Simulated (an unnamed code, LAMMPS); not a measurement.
# How settings change the result for glassy 46SiO2-16Al2O3-16BaO-16Li2O-5Sc2O3 (mol %) (121 atoms), part 3 of 3

One fixed geometry of glassy 46SiO2-16Al2O3-16BaO-16Li2O-5Sc2O3 (mol %) (121 atoms) is solved on a ladder of settings. A setting counts as converged where the r.m.s. difference of forces stays under 1 % of the r.m.s. force.

unnamed code; Kohn-Sham DFT, PBE, PAW (set soft_2), plane waves.

The cell: 17 Si, 12 Al, 6 Ba, 12 Li, 4 Sc and 70 O. The quench rate of 300 K/ps far exceeds what a furnace or splat quench reaches. The starting topology of bonds comes from the classical model. Only the Γ point is sampled in the main run, in a cell whose shortest periodic width is 12 Å. The levels lack spin–orbit coupling.

So far. Step 6 (Functional r2SCAN (500 eV)): Forces differ from the reference by 142 meV/Å r.m.s., 16 % of their size; the pressure by -4.1 GPa and the gap by +0.48 eV. It took 82 s and 10 cycles; the reference's time can't be set against it, since the two runs asked for unlike analyses. Step 7 (K-mesh 2×2×2): Forces differ from the reference by 2.9 meV/Å r.m.s., 0.33 % of their size, within a tolerance of 1 %; the energy by -0.54 meV/atom.

## (10) Structure statistics

These statistics describe the geometry on which the runs were made.

Density 3.26 g/cm³, 12.67 Å³ an atom.

Pair distribution functions g(r), in bins of 0.2 Å:

```
r (Å)  total   O-O  O-Si  O-Al  O-Li  O-Ba  O-Sc
 1.50   0.97  0.00  6.00  0.00  0.00  0.00  0.00
 1.70   2.18  0.00  7.50  8.36  0.00  0.00  0.00
 1.90   0.69  0.00  0.00  2.98  3.06  0.00  0.00
 2.10   0.79  0.00  0.00  0.00  3.90  0.00  9.04
 2.30   0.08  0.00  0.00  0.13  0.13  0.00  0.86
 2.50   0.67  1.72  0.00  0.00  0.35  0.00  0.33
 2.70   1.41  3.11  0.07  0.10  0.60  2.73  0.29
 2.90   1.19  1.95  0.00  0.42  0.53  2.94  0.26
 3.10   1.40  1.54  0.37  0.83  1.12  1.06  0.22
 3.30   0.98  0.59  0.98  1.20  0.73  0.66  0.99
 3.50   1.01  0.77  1.18  1.14  1.00  1.20  0.70
 3.70   0.94  0.64  1.65  0.96  0.85  0.63  0.81
 3.90   0.97  0.66  1.31  1.00  1.15  0.75  1.86
 4.10   1.02  0.61  1.71  1.33  1.46  0.61  1.94
 4.30   1.00  0.67  1.23  1.96  1.21  1.10  1.07
 4.50   0.92  0.71  0.96  1.41  1.04  0.94  1.40
 4.70   0.99  1.12  0.72  0.79  0.86  1.57  1.68
 4.90   1.06  1.37  0.58  0.73  0.94  1.21  1.00
 5.10   1.12  1.48  0.87  0.72  0.72  1.50  1.09
 5.30   0.90  1.27  0.78  0.52  0.67  0.98  0.55
 5.50   0.93  1.04  0.86  0.77  1.04  1.11  0.21
 5.70   0.97  0.99  1.03  0.85  1.05  0.62  0.87
```

Bonds by pair of elements; cutoffs follow the first minimum of g(r), held within bounds set by covalent radii, and pairs that aren't listed don't count as bonded:

```
pair A-B  cutoff (Å)  bonds  mean length (Å)  spread (Å)  shortest (Å)  B about A  A about B
    O-Si        2.08     68             1.61       0.032          1.55      0.971          4
    O-Al        2.19     49             1.77       0.059          1.69        0.7       4.08
    O-Li        2.33     39             2.02       0.067           1.9      0.557       3.25
    O-Ba        3.29     40             2.89       0.165          2.66      0.571       6.67
    O-Sc        2.76     22             2.15       0.173          2.02      0.314        5.5
```

How many atoms have how many bonded neighbours:

```
element  mean   2   3   4  5  6  7  8
     Al  4.08   0   0  11  1  0  0  0
     Ba  6.67   0   0   0  1  2  1  2
     Li  3.25   1   7   4  0  0  0  0
      O  3.11  11  41  17  1  0  0  0
     Sc   5.5   0   0   0  2  2  0  0
     Si     4   0   0  17  0  0  0  0
```

Bond angles (no mean is given where the spread exceeds 20°):

```
 angle  count  mean (°)  spread (°)
O-Ba-O    117         -           -
O-Si-O    102       109         4.9
O-Al-O     76       109        13.6
O-Sc-O     50         -           -
O-Li-O     46       112        18.4
```

Oxygen atoms by the number of network formers (Si, P, Ge, B, Al, As, Ga) bound to them:

```
network formers bound to O  O atoms  per cent
                         0        0         0
                         1       25      35.7
                         2       43      61.4
                         3        2       2.9
```

Network units: each former by its oxygen neighbours and how many of them bridge to another former:

```
former  O neighbours  bridging O  atoms
    Si             4           1      1
    Si             4           2      5
    Si             4           3      9
    Si             4           4      2
    Al             4           3      3
    Al             4           4      8
    Al             5           5      1
```

Bond length by coordination (bonds to H left out):

```
element  coordination  atoms  mean bond length (Å)
     Al             4     11                  1.76
     Al             5      1                  1.90
     Ba             5      1                  2.81
     Ba             6      2                  2.87
     Ba             7      1                  2.79
     Ba             8      2                  2.98
     Li             2      1                  1.93
     Li             3      7                  2.02
     Li             4      4                  2.04
      O             2     11                  1.69
      O             3     41                  2.00
      O             4     17                  2.12
      O             5      1                  2.14
     Sc             5      2                  2.14
     Sc             6      2                  2.17
```

Rings of the network by King's shortest-path rule, up to 12 atoms, one path for each pair of neighbours; H, halogens, alkali and alkaline-earth atoms are left out, and the last column divides by all other atoms, bonded or not:

```
ring size (atoms)  rings  per network atom
                4      2             0.019
                6     11             0.107
                8     21             0.204
               10     21             0.204
               12     21             0.204
```

First main peaks of g(r), for some of the pairs, lie near 2.7 Å (O-O), 1.6 Å (O-Si), 1.8 Å (O-Al), 2.0 Å (O-Li), 2.8 Å (O-Ba) and 2.1 Å (O-Sc). With the cutoffs above, 92 % of Al atoms have 4, 33 % of Ba atoms have 6 and as many 8, 58 % of Li atoms have 3 and 59 % of O atoms have 3 bonded neighbours. Counting bonds to Si and Al alone, not to Sc, 61 % of the oxygens join two of these atoms and 36 % one; 3 % join three. The commonest Si unit has 4 oxygens, 3 of them shared with other formers (9 of 17 atoms). Rings of 8, 10 and 12 atoms are the most common (28 % each of those counted); sizes run from 4 to 12, where the search stops.

A closer look about O119, which has 4 bonded neighbours where the commonest count for O is 3: 17 atoms, nearest first, numbered in the order of the input, with positions taken from that point.

```
atom      x      y      z  distance (Å)  bonds  Löwdin charge (e)     Fx     Fy  Fz (eV/Å)
O119   0.00   0.00   0.00          0.00      4              -0.85  -0.52  -1.40       0.83
Si14   0.55   0.37  -1.49          1.63      4               1.70   0.11   1.79       0.14
Al19   0.45   0.77   1.60          1.84      4               1.23  -0.11   0.06      -0.01
Li42   0.89  -1.74   0.58          2.04      3               0.79  -0.17  -0.27      -0.23
 O61   0.66   1.98  -1.52          2.58      3              -0.89   0.25   0.79      -0.74
Sc51  -2.11  -1.09   1.03          2.59      5               1.35  -0.72  -0.02       1.16
O111   2.15  -0.01  -1.59          2.67      3              -0.83   0.41  -1.87       0.84
 O73  -2.59  -0.46  -0.84          2.76      3              -0.77   0.60  -0.35       1.49
O121   1.86  -0.15   2.05          2.77      3              -0.94   1.23  -0.51      -0.77
 O85   0.75   2.40   1.17          2.78      3              -0.91   0.39   1.12       1.17
 O92  -0.26  -0.07  -2.77          2.78      3              -0.87  -0.79  -1.03      -1.70
 O88  -2.07   1.98   0.54          2.91      2              -0.83   1.08  -0.94       0.29
 O54  -0.66  -2.36   1.67          2.96      4              -0.85  -0.42   0.44      -2.12
O109  -0.60   0.47   2.94          3.03      2              -0.83  -0.51   0.04       1.21
Al25  -2.67   1.31  -0.92          3.11      4               1.29  -0.54   0.65      -0.08
 O71   1.24  -2.76  -1.02          3.20      3              -1.01   0.71   2.58       0.63
Al29   0.51   3.24  -0.31          3.29      4               1.27   0.02  -0.92      -0.19
```

The column of bonds counts only the pairs O-Si within 2.08 Å, O-Al within 2.19 Å, O-Li within 2.33 Å, O-Ba within 3.29 Å, O-Sc within 2.76 Å; other neighbours, such as metal atoms beside each other in a compound, aren't counted, and periodic images can show an atom twice.

## (11) What came out

| Item | Value |
| --- | --- |
| free energy per atom | -858.1243 eV/atom |
| pressure | 5.577 GPa |
| r.m.s. force component | 0.8993 eV/Å |
| gap (highest filled to lowest empty level) | 3.503 eV |
| wall time of the 5 DFT runs | 9.4 min |

**Reading.** Tightening the reference moves its forces by 0.058 % with a cutoff of 500 eV and 0.33 % with the k-mesh 2×2×2, within the tolerance. Among the changes of functional, dispersion, potentials or spin set against this reference, functional r2SCAN (500 eV) moves the forces most, by 142 meV/Å r.m.s. (16 %).

The highest filled and lowest empty levels differ by 3.50 eV (at Γ alone); a semilocal functional tends to put such gaps too low. In a disordered cell it changes from sample to sample, and tail or defect levels can set it. With the cutoffs above, 92 % of Al atoms have 4, 33 % of Ba atoms have 6 and as many 8, 58 % of Li atoms have 3 and 59 % of O atoms have 3 bonded neighbours.

Caveats: The geometry was minimised with a classical potential after classical dynamics and isn't relaxed at this level: its force components are 0.90 eV/Å r.m.s. The pressure of 5.6 GPa belongs to a cell and atoms that aren't relaxed at this level.

Measured cost of this study's runs, whether or not they are used above (Ba6Li12Sc4Al12Si17O70, 121 atoms), on shared hosts:

| program | run | level | k-mesh | cutoff | hardware | wall time |
| --- | --- | --- | --- | --- | --- | --- |
| unnamed code | SCF and DOS | PBE | 1×1×1 | 420 eV | 4 threads of Arm Neoverse V2 | 37 s |
| unnamed code | SCF and DOS | PBE | 1×1×1 | 500 eV | 4 threads of Arm Neoverse V2 | 47 s |
| unnamed code | SCF and DOS | PBE+D4 | 1×1×1 | 420 eV | 4 threads of Arm Neoverse V2 | 37 s |
| unnamed code | SCF and DOS | r2SCAN | 1×1×1 | 500 eV | 4 threads of Arm Neoverse V2 | 82 s |
| unnamed code | SCF and DOS | PBE | 2×2×2 | 420 eV | 4 threads of Arm Neoverse V2 | 6 min |

[Logs are printed without paths, hosts, clocks, repeated set-up lines and the standing remarks that a program may print on its own settings, such as how far it seeks lower states.]

[Hosts, paths, dates, database ids (printed as entryN), source tags and the programs' standing remarks are cut or masked in the printed files.]
